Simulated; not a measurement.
Entries from a set of simulations; values are calculated unless marked as measured.

## Simulated STM of Ag(111)-(2x1)-S, hcp site

The cell holds 9 atoms: 8 Ag and 1 S. Cell: a = 5.784 Å, b = 2.892 Å, c = 26.011 Å, α = 90.0°, β = 90.0°, γ = 60.0°. Vacuum lies along c.

```yaml
method: plane-wave DFT, PBE-D3(BJ), built-in PAW; Tersoff-Hamann images (and 3 further levels or steps)
program: unnamed code
settings_of_one_run: cutoff 420 eV, 12×24×1 k-mesh, Fermi-Dirac occupations, smearing width 0.05 eV, surface Ag(111)-(2x1)-S, hcp site, biases (-0.2, -0.7, -1.5, 0.2, 0.7, 1.5) V, heights (2.5, 4) Å, PAW set soft 2
cost: 6 runs, 17 min in all on 4 threads of Arm Neoverse V2, shared host (the runs of this entry)
notes: The program’s warnings: xc potential rough in thin density. The in-plane cell was held at the value typed in, not relaxed. Spin-orbit coupling is left out, which matters for the bands of elements this heavy.
work_function: 5.85 eV
filled_states_sample_bias_minus_0p2_v_setpoint_the_mean_density_at_4_a: corrugation 0.68 Å, highest over S
filled_states_sample_bias_minus_0p7_v_setpoint_the_mean_density_at_4_a: corrugation 0.64 Å, highest over S
filled_states_sample_bias_minus_1p5_v_setpoint_the_mean_density_at_4_a: corrugation 0.64 Å, highest over S
empty_states_sample_bias_plus_0p2_v_setpoint_the_mean_density_at_4_a: corrugation 0.66 Å, highest over S
empty_states_sample_bias_plus_0p7_v_setpoint_the_mean_density_at_4_a: corrugation 0.62 Å, highest over S
empty_states_sample_bias_plus_1p5_v_setpoint_the_mean_density_at_4_a: corrugation 0.62 Å, highest over S
```

The bright spots lie over S in the filled states and over S in the empty states, with corrugations from 0.62 to 0.68 Å. Between 3 and 5 Å the density falls as exp(−2κz) with κ from 1.29 to 1.47 Å⁻¹, so the current drops by a factor of 13 to 19 per ångström.

[Logs are printed without paths, hosts, clocks, repeated set-up lines and the standing remarks that a program may print on its own settings, such as how far it seeks lower states.]

[Hosts, paths, dates, database ids (printed as entryN), source tags and the programs' standing remarks are cut or masked in the printed files.]
